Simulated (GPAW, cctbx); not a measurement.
# Ti3Sn: what bonding does to one electron reflection, worked out

Ti3Sn, Pm-3m (no. 221), a = 4.1654 Å, b = 4.1654 Å, c = 4.1654 Å, α = 90.00°, β = 90.00°, γ = 90.00°.

```csv
atom,mult.,x,y,z
Sn1,1,0,0,0
Ti1,3,0,1/2,1/2
```

The structure was built from the Cu3Au structure type, with a starting volume within about 10 % of a database entry's, and then relaxed; it need not be the stable form.

A DFT run (GPAW, PBE, 450 eV, 6×6×6 k-points, Fermi–Dirac width 0.1 eV) gives the static X-ray structure factor of 010 as 26.296 e for the conventional cell; superposed free atoms give 26.478 e. **Problem.** Find the Fourier component V of the crystal potential and the two-beam extinction distance at 300 kV in both cases.

## Step 1: Geometry

The cell volume is Ω = 72.27 Å³ and d(010) = 4.1654 Å, so g = 1/d = 0.2401 Å⁻¹.

## Step 2: The nuclei

Electrons feel nuclei as well as electrons, so the nuclear charges are summed with the same phases.

Phase sums Σ exp(2πi h·x), turned so that the total is real and positive: Sn +1.000, Ti -1.000. Then F_Z = 50 × (+1.000) + 22 × (-1.000) = 28.00 e. The electron term has the same sign for this reflection.

## Step 3: Mott–Bethe

Poisson's equation, term by term, gives V = (e/4πε₀)(F_Z − F)/(πΩg²), with e/4πε₀ = 14.3996 V Å.

The prefactor is 14.3996 × 4.1654²/(π × 72.27) = 1.10035 V per electron. Free atoms: (28.00 − 26.478) × 1.10035 = 1.675 V. Crystal: (28.00 − 26.296) × 1.10035 = 1.875 V. F changes by -0.69 % and V by +12.0 %: the same 0.18 e is measured against F_Z − F = 1.5 e in place of F = 26.5 e.

## Step 4: Extinction distance

In the two-beam case ξ = 1/(λU) with U = 2γm₀eV/h², that is ξ = 150.41 V Å²/(γλV).

At 300 kV, λ = 0.01969 Å and γ = 1.5871. Free atoms: ξ = 2874 Å. Crystal: ξ = 2567 Å. The thickness fringes go as sin²(πt/ξ), so the two patterns slip by a quarter of a period when t|1/ξ₁ − 1/ξ₀| = 1/4, at t ≈ 601 nm. Thermal motion, absorption and many-beam coupling, left out here, change a real pattern.

## Step 5: Answer

V(010) is 1.87 V against 1.67 V, and ξ is 2567 against 2874 Å. Limits: static atoms, two beams.

Measured cost of the runs behind these results (Ti3Sn), on shared hosts:

| program | run | level | atoms | k-mesh | cutoff | hardware | wall time |
| --- | --- | --- | --- | --- | --- | --- | --- |
| GPAW | relaxation | PBE | 4 | 5×5×5 | 570 eV | 4 MPI ranks of Arm Neoverse N1 | 29 s |
| GPAW | SCF and density | PBE | 4 | 6×6×6 | 450 eV | 4 MPI ranks of Arm Neoverse N1 | 18 s |
| cctbx | structure factors | – | – | – | – | 1 thread of Arm Neoverse N1 | 0.52 s |

Each time is that of one step. Some steps read the files of earlier runs, which need not all be listed here.

[Outputs are excerpts: Python notices, other lines and further rows are left out; steps that failed or that the build refused (PBEsol, TPSS) are not shown.]

[Logs are printed without paths, hosts, clocks, repeated set-up lines and the standing remarks that a program may print on its own settings, such as how far it seeks lower states.]
